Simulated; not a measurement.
# Simulated STM of W(110)-(rectangular two-atom cell)-I, hollow site, part 2 of 2

What would an STM show on W(110)-(rectangular two-atom cell)-I, hollow site at several biases?

Plane-wave DFT, PBE, built-in PAW (the session's first sound run).

So far, work function, upper face (eV): step 2 (relaxation) 3.59.

## Step 3: Band densities for the images (continued)

Band density in the ca plane at fractional y = 0.000, with atoms of W and I within 0.2 Å of it.

Ten steps, logarithmic in the rise over the least value, from '0' (0.00 Å⁻³) to '9' (0.18 Å⁻³), each cell a mean:
```
99865334556777765556533565554321000000000000
89754444445577655566644535544321000000000000
76544555444566544567644536645321000000000000
76555676544454445788754555555321000000000000
76666677654443357998865555554321000000000000
66667778865433458999986555443210000000000000
76667777764443457899986543332110000000000000
76555677544444445798887532211100000000000000
76555566444555444578886532111000000000000000
87654455444676444467876432221100000000000000
99865444456777654457764345542110000000000000
99975334567877875456653466654210000000000000
```
Columns run along c (16.0 Å, from fractional 0.32 to 0.93 of the cell), rows up along a (4.5 Å). Atoms in or near the plane, at fractional coordinates: W at (0.32, 0.00), W at (0.41, 0.50), W at (0.49, 0.00), W at (0.58, 0.50), I at (0.67, 0.82).

By hand: a state at energy E under a flat barrier decays with κ = 0.512 √(barrier in eV) Å⁻¹. For the window at +0.05 V the mean barrier is 3.63 − (+0.03) = 3.61 eV, so κ = 0.97 Å⁻¹ for states at the zone centre; the fit gives 1.13 Å⁻¹. It is larger, as for states with momentum along the surface, which decay faster.

Over the biases and setpoints the corrugation runs from 0.18 to 0.74 Å.

## Step 4: A changed input

A run with a changed input: it repeats the earlier run that gave the images with kpoints.mp_grid.grid from [14, 20, 1] to [4, 5, 1]; its output block differs too.

input.yaml

```yaml
crystal:
  lattice:
    - [4.4689148571, 0.0, 0.0]
    - [0.0, 3.16, 0.0]
    - [0.0, 0.0, 26.3705493101]
  atoms:
    - { symbol: W, position: [0.0, 0.0, 0.3223292735] }
    - { symbol: W, position: [0.5, 0.5, 0.3223292735] }
    - { symbol: W, position: [0.0, 0.5, 0.4070623369] }
    - { symbol: W, position: [0.5, 0.0, 0.4070623369] }
    - { symbol: W, position: [0.0030552699, 0.0, 0.4927893784] }
    - { symbol: W, position: [0.5004265739, 0.5, 0.4932810636] }
    - { symbol: W, position: [0.0103840166, 0.5, 0.5779376198] }
    - { symbol: W, position: [0.4961327293, 0.0, 0.576132375] }
    - { symbol: I, position: [0.8193125853, 0.0, 0.6661406682] }
kpoints:
  mp_grid: { grid: [4, 5, 1] }
hamiltonian:
  xc: pbe
scf:
  occupations: { method: fermi_dirac, width: 0.05 }
  convergence: { dr2_threshold: 1.0e-09 }
  n_extra_bands: 20
efield:
  axis: 3
  dipole_correction: true
  ramp_position: 0.97
  ramp_width: 0.06
output:
  band_densities: [{ e_range: [-0.4, 0] }, { e_range: [0, 0.4] }]
  write_potential: true
  write_density: true
  volumetric_format: npy
```

Started as:

```
$ dft run input.yaml --threads 4 --pin off --max-ram 6144MiB --backend cpu --events-out ev --progress --plain --runs-dir out
```

Run time: 23 s. Hardware: 4 threads of Intel Xeon Platinum 8175M at 2.50GHz (Skylake/Cascade Lake), shared host; peak memory 1.1 GiB.

```
                                    quantity  this run  earlier run  difference
              work function, upper face (eV)     3.609        3.632      -0.023
              work function, lower face (eV)     4.764        4.920       -0.16
               dipole along the normal (e·Å)   0.09015       0.1005      -0.010
              decay constant at -0.4 V (Å⁻¹)     1.073        1.131      -0.058
corrugation at -0.4 V, setpoint from 3 Å (Å)    0.6281       0.7376       -0.11
              decay constant at +0.4 V (Å⁻¹)     1.151        1.091       0.060
corrugation at +0.4 V, setpoint from 3 Å (Å)    0.8561       0.5800        0.28
```

What moves beyond 0.01 in its unit (for the dipole 0.5 % and 5e-5 e·Å, for corrugations under 0.1 Å a tenth of their size): corrugation at +0.4 V, setpoint from 3 Å (+0.276 Å), dipole along the normal (-0.0104 e·Å), work function, lower face (-0.156 eV), corrugation at -0.4 V, setpoint from 3 Å (-0.11 Å) and decay constant at +0.4 V (+0.0602 Å⁻¹), among others.

The change shows in the results, which are not taken further.

## Step 5: A changed input

Another changed input: it repeats the earlier run that gave the images with efield.dipole_correction from true to false and efield.amplitude to 0.05; its output block differs too.

Changes to input.yaml since step 4:

```diff
@@ -16,3 +16,3 @@
 kpoints:
-  mp_grid: { grid: [4, 5, 1] }
+  mp_grid: { grid: [14, 20, 1] }
 hamiltonian:
@@ -25,5 +25,6 @@
   axis: 3
-  dipole_correction: true
+  dipole_correction: false
   ramp_position: 0.97
   ramp_width: 0.06
+  amplitude: 0.05
 output:
```

The job ended after 3 min (4 threads; peak memory 3 GiB).

```
                                    quantity  this run  earlier run  difference
               dipole along the normal (e·Å)    0.2760       0.1005        0.18
              decay constant at -0.4 V (Å⁻¹)     1.207        1.131       0.076
corrugation at -0.4 V, setpoint from 3 Å (Å)    0.7218       0.7376      -0.016
              decay constant at +0.4 V (Å⁻¹)     1.172        1.091       0.081
corrugation at +0.4 V, setpoint from 3 Å (Å)    0.5724       0.5800     -0.0076
```

The applied field differs between the two, so the dipoles differ in any case.

With the dipole correction off, the periodic images add a field of their own to the typed one.

Besides the dipole, what moves beyond 0.01 in its unit (for the dipole 0.5 % and 5e-5 e·Å, for corrugations under 0.1 Å a tenth of their size): decay constant at +0.4 V (+0.0807 Å⁻¹), decay constant at -0.4 V (+0.0759 Å⁻¹) and corrugation at -0.4 V, setpoint from 3 Å (-0.0158 Å).

These numbers are not those of the isolated slab.

## Step 6: Outcome

- work function: 3.63 eV
- filled states, sample bias -0.05 V, setpoint the mean density at 3 Å: corrugation 0.54 Å, highest over I
- filled states, sample bias -0.05 V, setpoint the mean density at 4.5 Å: corrugation 0.19 Å, highest over I
- filled states, sample bias -0.4 V, setpoint the mean density at 3 Å: corrugation 0.74 Å, highest over I
- filled states, sample bias -0.4 V, setpoint the mean density at 4.5 Å: corrugation 0.30 Å, highest over I
- filled states, sample bias -1.2 V, setpoint the mean density at 3 Å: corrugation 0.72 Å, highest over I
- filled states, sample bias -1.2 V, setpoint the mean density at 4.5 Å: corrugation 0.32 Å, highest over I
- empty states, sample bias +0.05 V, setpoint the mean density at 3 Å: corrugation 0.51 Å, highest over I
- empty states, sample bias +0.05 V, setpoint the mean density at 4.5 Å: corrugation 0.22 Å, highest over I
- empty states, sample bias +0.4 V, setpoint the mean density at 3 Å: corrugation 0.58 Å, highest over I
- empty states, sample bias +0.4 V, setpoint the mean density at 4.5 Å: corrugation 0.22 Å, highest over I
- empty states, sample bias +1.2 V, setpoint the mean density at 3 Å: corrugation 0.55 Å, highest over I
- empty states, sample bias +1.2 V, setpoint the mean density at 4.5 Å: corrugation 0.18 Å, highest over I

What this shows: The bright spots lie over I in the filled states and over I in the empty states, with corrugations from 0.18 to 0.74 Å. Between 3 and 5 Å the density falls as exp(−2κz) with κ from 1.01 to 1.16 Å⁻¹, so the current drops by a factor of 7.5 to 10 per ångström. Windows of 0.1 eV or less hold few states of the mesh, so their images are sensitive to sampling. The Tersoff-Hamann model takes an s-wave tip and leaves out forces between tip and sample. The in-plane cell was held at the value typed in, not relaxed. Spin-orbit coupling is left out, which matters for the bands of elements this heavy.

[Logs are printed without paths, hosts, clocks, repeated set-up lines and the standing remarks that a program may print on its own settings, such as how far it seeks lower states.]

[Hosts, paths, dates, database ids (printed as entryN), source tags and the programs' standing remarks are cut or masked in the printed files.]
